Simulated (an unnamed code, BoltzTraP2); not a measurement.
**NaMgBr3 (invented, perovskite type): band edges, effective masses and transport**

Aim: where do the bands of NaMgBr3 (invented, perovskite type) have their extrema, how heavy are electrons and holes, and what Seebeck coefficient follows?

Calculated with the unnamed code; DFT PBE, scalar-relativistic, plane waves, PAW.

This is a report of a sequence of runs, with most program output left out.

## 1. The starting structure

It takes space group Pm-3m (No. 221, cubic). Conventional cell: a = 5.360 Å, b = 5.360 Å, c = 5.360 Å, α = 90.00°, β = 90.00°, γ = 90.00°. Na has 12 Br at 3.79 Å nearest. Nearest to Mg lie 6 Br at 2.68 Å. Nearest to Br lie 2 Mg at 2.68 Å. Farther neighbours and most contacts between anions are not listed.

Coordinates:

```cif
data_structure
_symmetry_space_group_name_H-M 'P 1'
_symmetry_Int_Tables_number 1
_cell_length_a 5.3600
_cell_length_b 5.3600
_cell_length_c 5.3600
_cell_angle_alpha 90.000
_cell_angle_beta 90.000
_cell_angle_gamma 90.000
_cell_volume 153.99
loop_
_atom_site_label
_atom_site_type_symbol
_atom_site_fract_x
_atom_site_fract_y
_atom_site_fract_z
_atom_site_occupancy
Na1 Na 0.00000 0.00000 0.00000 1
Mg2 Mg 0.50000 0.50000 0.50000 1
Br3 Br 0.50000 0.50000 0.00000 1
Br4 Br 0.50000 0.00000 0.50000 1
Br5 Br 0.00000 0.50000 0.50000 1
```

## 2. A first look on a coarse mesh

A coarse mesh with broad smearing shows cheaply whether there is a gap and how far the cell is from rest. The later settings follow from it.

input.yaml reads:

```yaml
crystal:
  lattice:
    - [5.36, 0.0, 0.0]
    - [0.0, 5.36, 0.0]
    - [0.0, 0.0, 5.36]
  atoms:
    - { symbol: Na, position: [0.0, 0.0, 0.0] }
    - { symbol: Mg, position: [0.5, 0.5, 0.5] }
    - { symbol: Br, position: [0.5, 0.5, 0.0] }
    - { symbol: Br, position: [0.5, 0.0, 0.5] }
    - { symbol: Br, position: [0.0, 0.5, 0.5] }
kpoints:
  mp_grid: { grid: [4, 4, 4] }
hamiltonian:
  xc: pbe
scf:
  occupations: { method: gaussian, width: 0.1 }
output:
  forces: true
  stress: true
  eigenvalues: true
```

Command:

```bash
$ dft run input.yaml --threads 4 --pin off --max-ram 9216MiB --backend cpu --events-out ev --progress --plain --runs-dir out
```

Run time: 0.68 s. Hardware: 4 threads of Arm Neoverse V2, shared host; peak memory 0.39 GiB.

A gap read on the k-mesh alone can miss the band edges.

This step gave:

```yaml
free_energy: -11766.6184 eV
pressure: -0.6339 GPa
energy_per_atom: -2353.3237 eV
volume_per_atom: 30.80 Å³
vbm_k: -0.5, -0.5, -0.5
cbm_k: 0, 0, 0
gap_on_the_ground_state_mesh: 2.650 eV
direct_gap_on_the_ground_state_mesh: 3.159 eV
```

The cell starts near rest (-0.6 GPa), and the mesh shows a gap of 2.65 eV.

## 3. Relaxation

Band edges move by tens of meV for each per cent of volume, so cell and ions are relaxed before anything is read from the bands.

input.yaml, as its differences from that of step 2:

```diff
@@ -16,3 +16,3 @@
 scf:
-  occupations: { method: gaussian, width: 0.1 }
+  occupations: { method: gaussian, width: 0.02 }
 output:
@@ -21 +21,6 @@
   eigenvalues: true
+relax:
+  adjacent_minimum: "off"
+  f_tol: 0.005
+  max_steps: 80
+  cell: { stress_tol: 0.05 }
```

It took 2.8 s on 4 threads; peak memory 0.41 GiB.

Step by step:

```
step  energy less that of the first step (eV)  largest force component (eV/Å)  pressure (GPa)  volume (Å³)
   1                                   0.0000                          0.0000           -0.63       153.99
   2                                  -0.0068                          0.0000           -0.27       151.62
   3                                  -0.0083                          0.0000            0.01       149.93
  4*                                  -0.0081                          0.0000            0.01       149.93
```

Relaxation steps marked * repeat the geometry before them on a plane-wave basis chosen anew for their cell, so energy and pressure can jump there.

The run keeps the 48 symmetry operations that it works with, so distortions that break them were not tested.

```
conventional cell, symmetrised  before  after  change
                         a (Å)   5.360  5.312  -0.9 %
                         b (Å)   5.360  5.312  -0.9 %
                         c (Å)   5.360  5.312  -0.9 %
              volume (Å³/atom)   30.80  29.99  -2.6 %
```

The relaxed structure:

```cif
data_structure
_symmetry_space_group_name_H-M 'P 1'
_symmetry_Int_Tables_number 1
_cell_length_a 5.3125
_cell_length_b 5.3125
_cell_length_c 5.3125
_cell_angle_alpha 90.000
_cell_angle_beta 90.000
_cell_angle_gamma 90.000
_cell_volume 149.93
loop_
_atom_site_label
_atom_site_type_symbol
_atom_site_fract_x
_atom_site_fract_y
_atom_site_fract_z
_atom_site_occupancy
Na1 Na 0.00000 0.00000 0.00000 1
Mg2 Mg 0.50000 0.50000 0.50000 1
Br3 Br 0.50000 0.50000 0.00000 1
Br4 Br 0.50000 0.00000 0.50000 1
Br5 Br 0.00000 0.50000 0.50000 1
```

Numbers from this step:

| Item | Value |
| --- | --- |
| free energy | -11766.6264 eV |
| pressure | 0.01481 GPa |
| energy per atom | -2353.3253 eV |
| volume per atom | 29.99 Å³ |
| gap on the ground-state mesh | 2.754 eV |
| direct gap on the ground-state mesh | 3.279 eV |

The relaxation ends with a pressure of 0.01 GPa.

## 4. Tight relaxation

The runs that follow take small differences, which need a base closer to rest than an ordinary relaxation gives.

input.yaml reads:

```yaml
crystal:
  lattice:
    - [5.3124712926, 0.0, 0.0]
    - [0.0, 5.3124712926, 0.0]
    - [0.0, 0.0, 5.3124712926]
  atoms:
    - { symbol: Na, position: [0.0, 0.0, 0.0] }
    - { symbol: Mg, position: [0.5, 0.5, 0.5] }
    - { symbol: Br, position: [0.5, 0.5, 0.0] }
    - { symbol: Br, position: [0.5, 0.0, 0.5] }
    - { symbol: Br, position: [0.0, 0.5, 0.5] }
kpoints:
  mp_grid: { grid: [4, 4, 4] }
hamiltonian:
  xc: pbe
scf:
  occupations: { method: fixed }
output:
  forces: true
  stress: true
  eigenvalues: true
relax:
  adjacent_minimum: "off"
  f_tol: 0.001
  max_steps: 60
  cell: { stress_tol: 0.01 }
```

Elapsed: 2.2 s, on 4 threads; peak memory 0.41 GiB; 7.6 s of CPU time.

Little changed from the start: no atom moved by 0.005 Å and no cell edge by 0.1 %.

Numbers from this step:

| Quantity | Value |
| --- | --- |
| pressure | 0.005509 GPa |
| volume per atom | 30.00 Å³ |
| gap on the ground-state mesh | 2.752 eV |
| direct gap on the ground-state mesh | 3.277 eV |

## 5. Band mesh and path

A mesh of 10×10×10 points at fixed density shows where the extrema lie and feeds the interpolation.

input.yaml reads:

```yaml
crystal:
  lattice:
    - [5.313102694, 0.0, 0.0]
    - [0.0, 5.313102694, 0.0]
    - [0.0, 0.0, 5.313102694]
  atoms:
    - { symbol: Na, position: [0.0, 0.0, 0.0] }
    - { symbol: Mg, position: [0.5, 0.5, 0.5] }
    - { symbol: Br, position: [0.5, 0.5, 0.0] }
    - { symbol: Br, position: [0.5, 0.0, 0.5] }
    - { symbol: Br, position: [0.0, 0.5, 0.5] }
kpoints:
  mp_grid: { grid: [4, 4, 4] }
  band_path:
    path:
      - [[0.0, 0.0, 0.0], [0.0, 0.5, 0.0], [0.5, 0.5, 0.0], [0.0, 0.0, 0.0], [0.5, 0.5, 0.5], [0.0, 0.5, 0.0]]
      - [[0.5, 0.5, 0.5], [0.5, 0.5, 0.0]]
    npoints: 8
hamiltonian:
  xc: pbe
scf:
  occupations: { method: gaussian, width: 0.01 }
  n_extra_bands: 11
output:
  eigenvalues: true
  boltztrap: { nscf_kmesh: [10, 10, 10] }
checkpoint:
  read: start.run
  write: ck
  compress: false
  write_wavefunctions: false
  write_every: 100000
```

It took 4.1 s on 4 threads; peak memory 0.41 GiB; 15 s of CPU time.

This step gave:

| Item | Value |
| --- | --- |
| free energy | -11766.6262 eV |
| energy per atom | -2353.3252 eV |

Electronic bands along the path, in eV, zero at the Fermi level of the run; v1 is the highest filled band, c1 the lowest empty one:

```
    point     v4     v3     v2     v1    c1    c2    c3    c4
        Γ  -2.17  -1.90  -1.90  -1.90  1.38  1.83  5.67  5.67
  halfway  -2.36  -2.28  -1.98  -1.98  2.31  2.53  5.32  5.88
        X  -2.64  -2.38  -1.99  -1.99  3.62  3.66  4.19  6.16
  halfway  -2.62  -2.28  -2.21  -1.75  3.78  4.13  4.85  5.79
        M  -2.60  -2.60  -2.49  -1.39  3.87  5.41  5.41  5.52
  halfway  -2.40  -2.21  -2.19  -1.81  2.87  3.12  5.64  5.77
        Γ  -2.17  -1.90  -1.90  -1.90  1.38  1.83  5.67  5.67
  halfway  -2.94  -1.80  -1.80  -1.80  3.21  3.36  4.92  6.13
        R  -2.48  -1.38  -1.38  -1.38  2.51  4.48  4.48  4.48
  halfway  -2.68  -1.91  -1.79  -1.67  3.38  4.23  5.23  5.30
        X  -2.64  -2.38  -1.99  -1.99  3.62  3.66  4.19  6.16
jump to R  -2.48  -1.38  -1.38  -1.38  2.51  4.48  4.48  4.48
  halfway  -2.49  -1.79  -1.79  -1.38  3.02  4.90  4.90  5.09
        M  -2.60  -2.60  -2.49  -1.39  3.87  5.41  5.41  5.52
```

The path shows an indirect gap of 2.75 eV (valence top at R, conduction bottom at Γ). The least direct gap is 3.28 eV.

## 6. Effective masses

The curvature is taken from levels at small steps around each extremum, in 13 directions and at two step lengths.

input.yaml, the sections that differ from step 5:

```yaml
kpoints:
  mp_grid: { grid: [4, 4, 4] }
output:
  eigenvalues: true
  eigenstates:
    kpoints:
      - [0.0, 0.0, 0.0]
      - [0.006764852, 0.0, 0.0]
      - [0.0, 0.006764852, 0.0]
      - [0.0, 0.0, 0.006764852]
      - [0.004783473, 0.004783473, 0.0]
      - [0.004783473, -0.004783473, 0.0]
      - [0.004783473, 0.0, 0.004783473]
      - [0.004783473, 0.0, -0.004783473]
      [... 151 more points cut here ...]
# crystal, hamiltonian, scf, checkpoint: as in step 5
```

It took 7 s on 4 threads; peak memory 0.6 GiB.

Numbers from this step:

- gap: 2.752 eV
- least direct gap at the extrema: 3.277 eV

Principal masses from central differences at 0.008 and 0.03 1/Å; none where several bands meet, where no mass tensor could be fitted or where the gap at the point is too small for a parabola. Band extrema:

```
      band  point    k1    k2    k3  valleys in the zone  degeneracy  E - E_VBM (eV)  direct gap there (eV)  m1 (m_e)  m2 (m_e)  m3 (m_e)  DOS mass of one valley (m_e)  conductivity mass (m_e)  non-parabolicity (1/eV)
conduction      Γ     0     0     0                    1           1           2.752                  3.277     0.264     0.264     0.264                         0.264                    0.264                        -
   valence      R  -0.5  -0.5  -0.5                    1           3               0                  3.886         -         -         -                             -                        -                        -
   valence      Γ     0     0     0                    1           3         -0.5251                  3.277         -         -         -                             -                        -                        -
```

Cartesian directions of the cell. Directional masses, by row:

```
      band  point  branch from the edge  offset from the edge (eV)  m along 100 (m_e)  m along 010 (m_e)  m along 001 (m_e)  m along 110 (m_e)  m along 101 (m_e)  m along 011 (m_e)  m along 111 (m_e)
conduction      Γ                     1                          0              0.264              0.264              0.264              0.264              0.264              0.264              0.264
   valence      R                     1                          0               44.2               44.2               44.2               2.29               2.29               2.29               1.74
   valence      R                     2                          0              0.724              0.724              0.724               1.03               1.03               1.03              0.908
   valence      R                     3                          0              0.724              0.724              0.724              0.728              0.728              0.728              0.908
   valence      Γ                     1                          0               1.93               1.93               1.93               7.46               7.46               7.46               3.87
   valence      Γ                     2                          0               1.93               1.93               1.93               1.91               1.91               1.91               3.87
   valence      Γ                     3                          0              0.353              0.353              0.353               0.31               0.31               0.31              0.298
```

The band alignment (eV, zero at the valence-band maximum):

```
              energy (eV)
conduction Γ         2.75
   valence R         0.00
   valence R         0.00
   valence R         0.00
   valence Γ        -0.53
   valence Γ        -0.53
   valence Γ        -0.53
```

The refined gap is 2.752 eV, within a few meV of the value on the ground-state mesh. The valence top is threefold here, which spin–orbit coupling would split.

(Part 1 of 3 ends here.)

[Launcher and loader lines and one remark on files are left out of these logs.]

[Logs are printed without paths, hosts, clocks, repeated set-up lines and the standing remarks that a program may print on its own settings, such as how far it seeks lower states.]

[Hosts, paths, dates, database ids (printed as entryN), source tags and the programs' standing remarks are cut or masked in the printed files.]
